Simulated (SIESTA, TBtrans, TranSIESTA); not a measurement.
# C2 chain between two Zr chains as built, then relaxed: current against bias, fitted and tested on a withheld row

System: C2 chain between two Zr chains as built, then relaxed, 10 Zr and 2 C in the cell. Cell as run: a = 9.000, b = 9.000, c = 28.290 Å, angles 90.0, 90.0, 90.0°, 12 atoms.

Method: PBE, numerical atomic orbitals (SZP), PseudoDojo norm-conserving files converted to PSML; open system by non-equilibrium Green functions (SIESTA 5.4.2, TranSIESTA 5.4.2 and TBtrans 5.4.2). No spin polarisation was allowed, although thin structures of Zr can carry moments.

Current through one cell, both spins, from the zero-bias transmission.

Results; the value marked ? is withheld:

```csv
bias (V),current (μA)
0,0.00
0.25,7.73
0.5,15.57
0.75,23.67
1,32.17
1.25,?
1.5,51.16
```

**Question.** Choose a law, fit it, and give the withheld current (bias = 1.25 V).

**Law.** With a transmission fixed at zero bias and a window split evenly, the current is odd in the bias: the first term is the conductance and the next ones follow the change of the transmission across the window. In symbols, I = c1 V + c3 V³ + c5 V⁵, with current in μA.

**Fit.** Least squares on 5 rows gives c1 = 30.8269, c3 = 1.2509 and c5 = 0.091897.

```csv
bias (V),computed,fit,computed − fit
0.25,7.73,7.726,0.004
0.5,15.57,15.573,-0.003
0.75,23.67,23.670,0.000
1,32.17,32.170,0.000
1.5,51.16,51.160,0.000
```

In this fit the linear term is a conductance of 0.398 G₀ (G₀ = 77.48 μS).

**Prediction.** At bias = 1.25 V the law predicts 41.257 μA. The computed value is 41.26 μA, within one unit of its last digit of the prediction. The row lies between fitted rows, so this is an interpolation. The miss is of the size of the rounding of the printed values.

Measured cost of this study's runs, whether or not they are used above (TBtrans, transmission, PBE, Zr5C, 12 atoms, k-mesh 1×1×2, basis SZP, transverse mesh 1×1): 6 runs, 0.95 s each, on 4 MPI ranks of Arm Neoverse V2, shared host.

Each time is that of one step. Some steps read the files of earlier runs, which need not all be listed here.

[Logs are printed without paths, hosts, clocks, repeated set-up lines and the standing remarks that a program may print on its own settings, such as how far it seeks lower states.]

[Hosts, paths, dates, database ids (printed as entryN), source tags and the programs' standing remarks are cut or masked in the printed files.]
